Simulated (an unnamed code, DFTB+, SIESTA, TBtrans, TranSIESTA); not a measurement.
# Transport through Pt chain with one bond drawn out by 0.8 Å, part 3 of 4

A study of how the conductance of Pt chain with one bond drawn out by 0.8 Å changes with the level of theory. The current runs along the third cell vector; the first and last atoms are layers of the leads.

SIESTA 5.4.2, TranSIESTA 5.4.2, TBtrans 5.4.2, the unnamed code and DFTB+ 25.1; PBE, numerical atomic orbitals (DZP), PseudoDojo norm-conserving files converted to PSML; other levels are named step by step (the session's first sound run).

So far, transmission at the Fermi level: step 4 (transmission at zero bias, case PBE, DZP) 1.84; step 5 (unnamed code, PBE, case plane waves) 2.13. Also open channels of the lead: step 4 4.00.

## (6) The junction at zero bias, case basis SZ

This step: PBE, numerical atomic orbitals (SZ), PseudoDojo norm-conserving files converted to PSML; open system by non-equilibrium Green functions (TranSIESTA 5.4.2).

Changed here: basis SZ. A smaller basis is cheaper as a rule and a larger one more complete; the conductance shows what that is worth. The electrode was run again at this level first.

File DEV.fdf:

```
SystemLabel DEV
NumberOfAtoms 12
NumberOfSpecies 1
%block ChemicalSpeciesLabel
  1 78 Pt
%endblock ChemicalSpeciesLabel
LatticeConstant 1.0 Ang
%block LatticeVectors
  9.000000 0.000000 0.000000
  0.000000 9.000000 0.000000
  0.000000 0.000000 29.600000
%endblock LatticeVectors
AtomicCoordinatesFormat Ang
%block AtomicCoordinatesAndAtomicSpecies
  4.500000 4.500000 1.200000 1
  4.500000 4.500000 3.600000 1
  4.500000 4.500000 6.000000 1
  4.500000 4.500000 8.400000 1
  4.500000 4.500000 10.800000 1
  4.500000 4.500000 13.200000 1
  4.500000 4.500000 16.400000 1
  4.500000 4.500000 18.800000 1
  4.500000 4.500000 21.200000 1
  4.500000 4.500000 23.600000 1
  4.500000 4.500000 26.000000 1
  4.500000 4.500000 28.400000 1
%endblock AtomicCoordinatesAndAtomicSpecies
XC.Functional GGA
XC.Authors PBE
PAO.BasisSize SZ
PAO.EnergyShift 0.01 Ry
PAO.SplitNorm 0.15
Mesh.Cutoff 300 Ry
ElectronicTemperature 300 K
Spin non-polarized
MaxSCFIterations 200
SCF.MustConverge true
SCF.DM.Tolerance 0.002
SCF.H.Tolerance 0.03 eV
TS.SCF.DM.Tolerance 0.0001
TS.SCF.H.Tolerance 2.205e-04 Ry
SCF.Mixer.Method Pulay
SCF.Mixer.Weight 0.1
SCF.Mixer.History 10
WriteMullikenPop 1
%block kgrid.MonkhorstPack
  1 0 0 0.0
  0 1 0 0.0
  0 0 6 0.0
%endblock kgrid.MonkhorstPack
%block TS.Elecs
  Left
  Right
%endblock TS.Elecs
%block TS.Elec.Left
  HS ELEC.TSHS
  chemical-potential Left
  semi-inf-direction -A3
  electrode-position 1
  bulk true
  Eta 0.0001 eV
  Out-of-core true
  tbt.Out-of-core false
%endblock TS.Elec.Left
%block TS.Elec.Right
  HS ELEC.TSHS
  chemical-potential Right
  semi-inf-direction +A3
  electrode-position end -1
  bulk true
  Eta 0.0001 eV
  Out-of-core true
  tbt.Out-of-core false
%endblock TS.Elec.Right
%block TS.ChemPots
  Left
  Right
%endblock TS.ChemPots
%block TS.ChemPot.Left
  mu V/2
  contour.eq
    begin
      C-Left
      T-Left
    end
%endblock TS.ChemPot.Left
%block TS.Contour.C-Left
  part circle
  from -120.0 eV + V/2 to -10 kT + V/2
  points 40
  method g-legendre
%endblock TS.Contour.C-Left
%block TS.Contour.T-Left
  part tail
  from prev to inf
  points 10
  method g-fermi
%endblock TS.Contour.T-Left
%block TS.ChemPot.Right
  mu -V/2
  contour.eq
    begin
      C-Right
      T-Right
    end
%endblock TS.ChemPot.Right
%block TS.Contour.C-Right
  part circle
  from -120.0 eV - V/2 to -10 kT - V/2
  points 40
  method g-legendre
%endblock TS.Contour.C-Right
%block TS.Contour.T-Right
  part tail
  from prev to inf
  points 10
  method g-fermi
%endblock TS.Contour.T-Right
TS.Elecs.Neglect.Principal true
TS.Contours.Eq.Pole 2.5 eV
%block TS.Contours.nEq
  neq
%endblock TS.Contours.nEq
%block TS.Contour.nEq.neq
  part line
  from -|V|/2 - 5 kT to |V|/2 + 5 kT
  delta 0.02 eV
  method mid-rule
%endblock TS.Contour.nEq.neq
Diag.ParallelOverK true
SaveElectrostaticPotential true
DM.UseSaveDM true
SolutionMethod transiesta
TS.Voltage 0 eV
TS.SCF.dQ.Converge false
TS.Contours.nEq.Eta 0.005 eV
```

Command:

```
OMP_NUM_THREADS=1 siesta DEV.fdf > szp.scf0.out
```

The log of the run:

```text
[...]
initatomlists: Number of atoms, orbitals, and projectors:     12   120   384
siesta: k-grid: Number of k-points = 4
ts: Voltage                                         =    0.0000 Volts
Attempting to read DM, EDM from TSDE file... Failed...
Attempting to read DM from file... Failed...
InitMesh: MESH = 96 x 96 x 320 = 2949120
[...]
iscf     Eharris(eV)        E_KS(eV)     FreeEng(eV)     dDmax    Ef(eV) dHmax(eV)
[...]
ts-scf:    9   -52663.796602   -52663.780438   -52663.780438  0.001077 -2.819145  0.017881
[...]
ts-q:    71.611    71.686     0.331    71.685     0.331  0.180E-02
ts-scf:   12   -52663.777790   -52663.776515   -52663.776515  0.000059 -2.819145  0.001080
[...]
SCF Convergence by DM+H criterion
max |DM_out - DM_in|         :     0.0000592317
max |H_out - H_in|      (eV) :     0.0010804176
     Q(TS) - Q(dev)          :     0.0017995193
SCF cycle converged after 12 iterations
Total charge                  [Q]  :    216.00180
Excess charge                [dQ]  :  1.79952E-03
siesta:         Total =  -42561.242902
siesta:         Fermi =      -2.819145
dhscf: Vacuum level (max, mean) =    0.136736    0.107039 eV
Job completed
```

Numbers from this step:

- orbitals: 120
- excess charge of the open region: 0.0018 e

The open region is not held to a fixed charge; it ends 0.0018 electron over neutrality, which is small.

## (7) Transmission at zero bias, case basis SZ

This step: PBE, numerical atomic orbitals (SZ), PseudoDojo norm-conserving files converted to PSML; open system by non-equilibrium Green functions (TBtrans 5.4.2).

File TBT.fdf:

```
TS.Voltage 0 eV
%block TBT.k
  1 0 0 0.0
  0 1 0 0.0
  0 0 1 0.0
%endblock TBT.k
%block TBT.Contour.line
  from -2.0125 eV to 2.0125 eV
  delta 0.025 eV
  method mid-rule
%endblock TBT.Contour.line
TBT.T.Bulk true
TBT.DOS.Gf true
TBT.T.Eig 3
TBT.Elecs.Eta 0.0001 eV
TBT.DOS.A true
TBT.Current.Orb true
%include DEV.fdf
```

Command:

```
OMP_NUM_THREADS=1 tbtrans TBT.fdf > szp.tbt0.out
```

The log of the run:

```text
[set-up: chosen lines alone; mixer, timer, moment and ruler lines and repeats of a warning are left out throughout]
                           *  WELCOME TO TBtrans  *
reinit: Reading from file TBT.fdf
reinit: System Label: DEV
tbt: Number of transport k-points = 1
tbt: Electronic temperature (reference)             =  300.0000 K
tbt: No applied bias
tbt:           >> Electrodes <<
tbt: >> Left
tbt:   Chemical shift                               =    0.000000 eV
tbt:   Electronic temperature                       =  300.000000 K
[...]
tbt:   Electronic temperature                       =  300.000000 K
tbt:   Electrode self-energy imaginary Eta          =  0.1000E-03 eV
ts:              >> TBtrans contour <<
 Left principal cell is perfect!
 Right principal cell is perfect!
Region (4): [A]-device
  [ 5 -- 8 ]
  [ 1 -- 4 ]
  [ 5 -- 6 ]
  [ 9 -- 12 ]
  [ 7 -- 8 ]
Region (3): [TRI] device region
tbt: Estimated file size of DEV.TBT.nc: 857.184 kB
[...]
Currents (ensure entire Fermi function window):
Left -> Right, V [V] / I [A]:  0.00000     V /  0.00000     A
Left -> Right, V [V] / P [W]:  0.00000     V /  0.00000     W
```

One spin. Table of transmission by energy, zero at the Fermi level:

| energy (eV) | transmission |
| --- | --- |
| -2.000 | 0.768 |
| -1.800 | 0.808 |
| -1.600 | 0.853 |
| -1.400 | 0.909 |
| -1.200 | 0.979 |
| -1.000 | 1.06 |
| -0.800 | 1.17 |
| -0.600 | 1.30 |
| -0.400 | 1.46 |
| -0.200 | 1.64 |
| -0.025 | 1.75 |
| 0.000 | 1.75 |
| 0.200 | 1.31 |
| 0.400 | 1.18 |
| 0.600 | 0.926 |
| 0.800 | 0.699 |
| 1.000 | 0.695 |
| 1.200 | 0.691 |
| 1.400 | 0.686 |
| 1.600 | 0.681 |
| 1.800 | 0.676 |
| 2.000 | 0.670 |

The conductance is 1.73 G0, 5.7 % under that of the case PBE, DZP. The largest eigenchannels at the Fermi level pass 0.67, 0.42 and 0.33; of T(E_F) = 1.75, 0.33 runs in channels that were not listed.

## (8) The junction as a periodic cell, case GFN1-xTB

This step: GFN1-xTB Hamiltonian of the periodic cell between leads' self-energies (DFTB+ 25.1).

Changed here: GFN1-xTB. A cheaper Hamiltonian on the same geometry shows what the approximation costs. The periodic cell gives self-consistent charges, from which the Hamiltonian is then written out; one principal layer of the lead was run in the same way.

File dftb_in.hsd:

```
Geometry = GenFormat {
  <<< "geo.gen"
}
Hamiltonian = xTB {
  Method = "GFN1-xTB"
  SccTolerance = 1e-06
  MaxSccIterations = 300
  Mixer = Broyden {
    MixingParameter = 0.1
  }
  Filling = Fermi {
    Temperature [K] = 300
  }
  KPointsAndWeights = SupercellFolding {
    1 0 0
    0 1 0
    0 0 2
    0.0 0.0 0.0
  }
}
Options {
  WriteChargesAsText = Yes
}
Analysis {
  MullikenAnalysis = Yes
  PrintForces = Yes
}
ParserOptions {
  ParserVersion = 14
}
```

File geo.gen:

```
12 S
  Pt
   1 1     4.500000     4.500000     1.200000
   2 1     4.500000     4.500000     3.600000
   3 1     4.500000     4.500000     6.000000
   4 1     4.500000     4.500000     8.400000
   5 1     4.500000     4.500000    10.800000
   6 1     4.500000     4.500000    13.200000
   7 1     4.500000     4.500000    16.400000
   8 1     4.500000     4.500000    18.800000
   9 1     4.500000     4.500000    21.200000
  10 1     4.500000     4.500000    23.600000
  11 1     4.500000     4.500000    26.000000
  12 1     4.500000     4.500000    28.400000
  0.0 0.0 0.0
  9.000000 0.000000 0.000000
  0.000000 9.000000 0.000000
  0.000000 0.000000 29.600000
```

Command:

```
OMP_NUM_THREADS=1 dftb+ > dftb.out
```

The log of the run:

```text
|  DFTB+ development version (commit: a23bfb2)
[...]
WARNING!
-> Dipole printed for extended system : value printed is not well defined
[...]
Mode:                        Static calculation
Self consistent charges:     Yes
SCC-tolerance:                 0.100000E-05
Max. scc iterations:                    300
[...]
Electronic solver:           Relatively robust
Mixer:                       Broyden mixer
[...]
-> parametrization:          GFN1-xTB
-> repulsion:                Yes
-> dispersion:               Yes
-> halogen bonding:          Yes
-> electrostatics:           Yes
   -> isotropic:             Yes
   -> anisotropic:           No
   -> third-order:           Yes
[...]
Included shells:            Pt:  d, s, p
[...]
***  Geometry step: 0
 iSCC Total electronic   Diff electronic      SCC error
    1   -0.53490164E+02    0.00000000E+00    0.10513555E+01
    2   -0.51047602E+02   -0.53490164E+02    0.98581146E+00
    3   -0.49887898E+02    0.24425620E+01    0.15186490E+01
    4   -0.51835225E+02    0.11597040E+01    0.86239281E+00
    5   -0.53116050E+02   -0.19473264E+01    0.80307750E+00
    6   -0.53397798E+02   -0.12808249E+01    0.65905643E+00
    7   -0.53588137E+02   -0.28174865E+00    0.40222835E+00
    8   -0.53632216E+02   -0.19033899E+00    0.29374307E+00
    9   -0.53669773E+02   -0.44078980E-01    0.11528138E+00
   10   -0.53676756E+02   -0.37557234E-01    0.25324453E-01
   11   -0.53677414E+02   -0.69825410E-02    0.79447679E-02
   12   -0.53677440E+02   -0.65756297E-03    0.57568870E-02
   13   -0.53677403E+02   -0.26602566E-04    0.91700967E-02
   14   -0.53677455E+02    0.36673253E-04    0.77129352E-03
   15   -0.53677455E+02   -0.51237546E-04    0.31262838E-03
   16   -0.53677455E+02   -0.53628932E-06    0.10289166E-02
   17   -0.53677455E+02    0.17636274E-06    0.78643575E-03
   18   -0.53677455E+02   -0.13143820E-06    0.57932887E-04
   19   -0.53677455E+02    0.90748621E-07    0.67921270E-05
[...]
20   -0.53677455E+02    0.53794487E-07    0.49446851E-05
   21   -0.53677455E+02   -0.16388739E-08    0.38561757E-05
[...]
22   -0.53677455E+02   -0.77441342E-09    0.11522216E-06
Total Energy:                      -53.6417189657 H        -1459.6654 eV
Extrapolated to 0K:                -53.6428988439 H        -1459.6975 eV
Total Mermin free energy:          -53.6440787220 H        -1459.7297 eV
```

This step gave:

| Quantity | Value |
| --- | --- |
| Fermi energy | -11.41 eV |

## (9) T(E) at 0 V, case GFN1-xTB

File run.py:

```python
import json, re
import numpy as np
from numpy.linalg import inv, eigh, eigvalsh

Ha = 27.211386
n_lead, slices = 4, [0, 4, 8]      # atoms of a principal layer; first atom of each slice of the device
order = list(range(12))      # atoms of the device by height
energies = np.arange(-2.0125, 2.0125 + 1e-9, 0.025)
eta, temperature, mesh, align = 0.0001, 300, (1, 1), True


def read(path):
    """Blocks (atom, neighbour, cell, matrix) of hamreal1.dat or overreal.dat."""
    words = re.sub(r'#.*', '', open(path).read()).split()
    n = int(words[0])
    norb = [int(w) for w in words[3:1 + 3 * n:3]]
    blocks, i = [], 1 + 3 * n
    while i < len(words):
        a, b, cell = int(words[i]) - 1, int(words[i + 2]) - 1, [int(w) for w in words[i + 3:i + 6]]
        m = np.array(words[i + 6:i + 6 + norb[a] * norb[b]], float).reshape(norb[a], norb[b])
        blocks.append((a, b, cell, m))
        i += 6 + m.size
    return np.r_[0, np.cumsum(norb)], blocks


def matrix(data, k, R):
    """The block between cell 0 and cell R along the current, at wave vector k across it."""
    at, blocks = data
    M = np.zeros((at[-1], at[-1]), complex)
    for a, b, c, m in blocks:
        phase = np.exp(2j * np.pi * (k[0] * c[0] + k[1] * c[1]))
        if c[2] == R:
            M[at[a]:at[a + 1], at[b]:at[b + 1]] += m * phase
        if c[2] == -R and a != b:      # a pair of unlike atoms is listed once
            M[at[b]:at[b + 1], at[a]:at[a + 1]] += m.T * phase.conjugate()
    return M


def fermi_level(folder):
    return float(re.search(r'Fermi level:.*H +(\S+) eV', open(folder + '/detailed.out').read())[1])


def surface(a0, a1):
    es, e, a, b = a0.copy(), a0.copy(), a1[0].copy(), a1[1].copy()
    for _ in range(200):
        g = inv(e)
        ag, bg = a @ g, b @ g
        es, e = es - ag @ b, e - ag @ b - bg @ a
        a, b = -ag @ a, -bg @ b
        if abs(a).max() < 1e-11:
            break
    return inv(es)


files = {f: [read(f'{f}/{x}') for x in ('hamreal1.dat', 'overreal.dat')] for f in ('lead', 'device')}
fermi = fermi_level('device')
at = files['device'][0][0]
cut = [np.concatenate([np.arange(at[a], at[a + 1]) for a in order[i:j]]) for i, j in zip(slices, slices[1:] + [len(order)])]
points = [(i, j) for i in range(mesh[0]) for j in range(mesh[1]) if (i, j) <= (-i % mesh[0], -j % mesh[1])]
weights = [(1 if (i, j) == (-i % mesh[0], -j % mesh[1]) else 2) / (mesh[0] * mesh[1]) for i, j in points]
T, N, top, tail, dropped = np.zeros(len(energies)), np.zeros(len(energies)), np.zeros((3, len(energies))), 0.0, 0.0
for (i, j), w in zip(points, weights):
    k = (i / mesh[0], j / mesh[1])
    H, S = Ha * matrix(files['device'][0], k, 0), matrix(files['device'][1], k, 0)
    (H0, H1, H2), (S0, S1) = [Ha * matrix(files['lead'][0], k, R) for R in range(3)], [matrix(files['lead'][1], k, R) for R in range(2)]
    n = len(H0)
    shift = np.mean(np.diag(H)[:n] - np.diag(H0)).real if align else fermi - fermi_level('lead')
    H0, H1, zero = H0 + shift * S0, H1 + shift * S1, fermi_level('lead') + shift
    tail = max(tail, abs(H2).max())
    dropped = max([dropped] + [abs(H[np.ix_(a, b)]).max() for a, b in zip(cut, cut[2:])])
    for m, e in enumerate(energies):
        z = zero + e + 1j * eta
        a0, up, down = z * S0 - H0, z * S1 - H1, z * S1.conj().T - H1.conj().T
        sl, sr = down @ surface(a0, (down, up)) @ up, up @ surface(a0, (up, down)) @ down
        gl, gr = 1j * (sl - sl.conj().T), 1j * (sr - sr.conj().T)
        A = (zero + e) * S - H
        g = g1 = inv(A[np.ix_(cut[0], cut[0])] - sl)
        for a, b in zip(cut, cut[1:]):
            v = A[np.ix_(a, b)]
            g = inv(A[np.ix_(b, b)] - v.conj().T @ g @ v - (sr if b is cut[-1] else 0))
            g1 = -g1 @ v @ g
        x, u = eigh(gl)
        root = u * np.sqrt(x.clip(0))
        t = eigvalsh(root.conj().T @ g1 @ gr @ g1.conj().T @ root)[::-1].clip(0)
        bulk = inv(a0 - sl - sr)
        T[m] += w * t.sum()
        N[m] += w * np.trace(gl @ bulk @ gr @ bulk.conj().T).real
        top[:, m] += w * t[:3]

print(f'orbitals: device {at[-1]}, principal layer {n}; slices {len(cut)}; k points {len(points)}')
print(f'Fermi level of the device cell {fermi:.4f} eV; shift of the lead {shift:.4f} eV; zero of energy (Fermi level of the lead) {zero:.4f} eV')
print(f'largest element left out: past the next layer of the lead {tail:.1e} eV, between slices {dropped:.1e} eV')
print('  E-E_F (eV)   T (one spin)   channels   three largest eigenchannels')
for row in zip(energies, T, N, *top):
    print('%10.3f  %12.4e  %9.4f  %10.3e %10.3e %10.3e' % row)
kT = 8.617333e-5 * temperature
fine = np.linspace(energies[0], energies[-1], 6001)
y = np.exp(np.interp(fine, energies, np.log(T + 1e-30)))
f = 1 / (1 + np.exp(np.clip(fine / kT, -200, 200)))
G = np.trapezoid(y * f * (1 - f) / kT, fine)
seebeck = -np.trapezoid(y * f * (1 - f) / kT * fine, fine) / (G * temperature) * 1e6
print(f'conductance at {temperature} K: {G:.5g} G0 a cell; thermopower {seebeck:.4g} uV/K')
json.dump(dict(E=energies.tolist(), T=T.tolist(), N=N.tolist(), top=top.tolist(), G=G, seebeck=seebeck, tail=tail, dropped=dropped,
               shift=shift, orbitals=int(at[-1]), lead=n), open('result.json', 'w'))
```

device/dftb_in.hsd, as its differences from dftb_in.hsd of step 8:

```diff
@@ -19,9 +19,7 @@
   }
+  ReadInitialCharges = Yes
 }
 Options {
-  WriteChargesAsText = Yes
-}
-Analysis {
-  MullikenAnalysis = Yes
-  PrintForces = Yes
+  ReadChargesAsText = Yes
+  WriteRealHS = Yes
 }
```

Command:

```
(cd lead && OMP_NUM_THREADS=1 dftb+ > dump.out)
(cd device && OMP_NUM_THREADS=1 dftb+ > dump.out)
OMP_NUM_THREADS=1 python run.py
```

The log of the run:

```text
orbitals: device 108, principal layer 36; slices 3; k points 1
Fermi level of the device cell -11.4099 eV; shift of the lead -0.0084 eV; zero of energy (Fermi level of the lead) -11.4384 eV
largest element left out: past the next layer of the lead 1.5e-05 eV, between slices 2.3e-06 eV
  E-E_F (eV)   T (one spin)   channels   three largest eigenchannels
    -2.013    8.2395e-01     2.9965   8.240e-01  2.695e-07  2.695e-07
    -1.988    8.3125e-01     2.9968   8.312e-01  1.374e-06  1.374e-06
    -1.963    8.3846e-01     2.9970   8.385e-01  3.177e-06  3.177e-06
    -1.938    8.4549e-01     2.9972   8.455e-01  5.734e-06  5.734e-06
    -1.913    8.5218e-01     2.9973   8.522e-01  9.289e-06  9.289e-06
[... further lines left out ...]
     1.912    1.6738e+00     2.9991   9.834e-01  3.452e-01  3.452e-01
     1.937    1.6865e+00     2.9991   9.849e-01  3.508e-01  3.508e-01
     1.962    1.6984e+00     2.9992   9.864e-01  3.560e-01  3.560e-01
     1.987    1.7094e+00     2.9992   9.878e-01  3.608e-01  3.608e-01
     2.012    1.7197e+00     2.9992   9.891e-01  3.653e-01  3.653e-01
conductance at 300 K: 1.3224 G0 a cell; thermopower -1.74 uV/K
```

One spin. The transmission by energy, zero at the Fermi level:

| energy (eV) | transmission |
| --- | --- |
| -1.988 | 0.831 |
| -1.913 | 0.852 |
| -1.812 | 0.859 |
| -1.712 | 1.19 |
| -1.613 | 1.26 |
| -1.538 | 1.31 |
| -1.512 | 1.19 |
| -1.413 | 1.04 |
| -1.312 | 0.946 |
| -1.212 | 0.889 |
| -1.113 | 0.863 |
| -1.012 | 0.861 |
| -0.912 | 0.875 |
| -0.812 | 0.898 |
| -0.713 | 0.927 |
| -0.613 | 0.963 |
| -0.512 | 1.01 |
| -0.412 | 1.06 |
| -0.312 | 1.13 |
| -0.212 | 1.20 |
| -0.113 | 1.27 |
| -0.013 | 1.32 |
| 0.113 | 1.34 |
| 0.138 | 1.35 |
| 0.212 | 1.34 |
| 0.312 | 1.34 |
| 0.412 | 1.33 |
| 0.512 | 1.33 |
| 0.613 | 1.33 |
| 0.713 | 1.30 |
| 0.812 | 1.14 |
| 0.912 | 0.886 |
| 0.988 | 0.892 |
| 1.113 | 0.906 |
| 1.212 | 0.918 |
| 1.288 | 0.927 |
| 1.413 | 0.941 |
| 1.488 | 1.13 |
| 1.613 | 1.41 |
| 1.712 | 1.53 |
| 1.788 | 1.59 |
| 1.913 | 1.67 |
| 1.988 | 1.71 |

The conductance is 1.32 G0, 28 % under that of the case PBE, DZP. The largest eigenchannels at the Fermi level pass 0.94, 0.17 and 0.17.

## (10) The junction as a periodic cell, case GFN2-xTB

This step: GFN2-xTB Hamiltonian of the periodic cell between leads' self-energies (DFTB+ 25.1).

Changed here: GFN2-xTB. A cheaper Hamiltonian on the same geometry shows what the approximation costs.

Edit dftb_in.hsd of step 8 so:

```diff
@@ -4,3 +4,3 @@
 Hamiltonian = xTB {
-  Method = "GFN1-xTB"
+  Method = "GFN2-xTB"
   SccTolerance = 1e-06
```

geo.gen is that of step 8.

Command:

```
OMP_NUM_THREADS=1 dftb+ > dftb.out
```

The log of the run:

```text
|  DFTB+ development version (commit: a23bfb2)
[...]
WARNING!
-> Dipole printed for extended system : value printed is not well defined
[...]
Mode:                        Static calculation
Self consistent charges:     Yes
SCC-tolerance:                 0.100000E-05
Max. scc iterations:                    300
[...]
Electronic solver:           Relatively robust
Mixer:                       Broyden mixer
[...]
-> parametrization:          GFN2-xTB
-> repulsion:                Yes
-> dispersion:               Yes
[...]
5   -0.40820572E+02   -0.42140422E+02    0.62208796E+01
[... further lines left out ...]
  102   -0.54696827E+02   -0.24858672E-07    0.11899848E-04
  103   -0.54696827E+02    0.37310670E-08    0.90228875E-05
  104   -0.54696827E+02    0.61308114E-08    0.76322541E-05
  105   -0.54696827E+02    0.10420500E-07    0.27031383E-05
[...]
106   -0.54696827E+02    0.38933301E-07    0.95061847E-06
Total Energy:                      -54.6590931396 H        -1487.3496 eV
Extrapolated to 0K:                -54.6610825377 H        -1487.4037 eV
Total Mermin free energy:          -54.6630719359 H        -1487.4579 eV
```

This step gave:

```yaml
fermi_energy: -8.347 eV
```

(Part 3 of 4 ends here.)

[Logs are printed without paths, hosts, clocks, repeated set-up lines and the standing remarks that a program may print on its own settings, such as how far it seeks lower states.]

[Hosts, paths, dates, database ids (printed as entryN), source tags and the programs' standing remarks are cut or masked in the printed files.]

[The hand estimate by Mott's formula is printed only where it lies within 25 % of the full integral.]
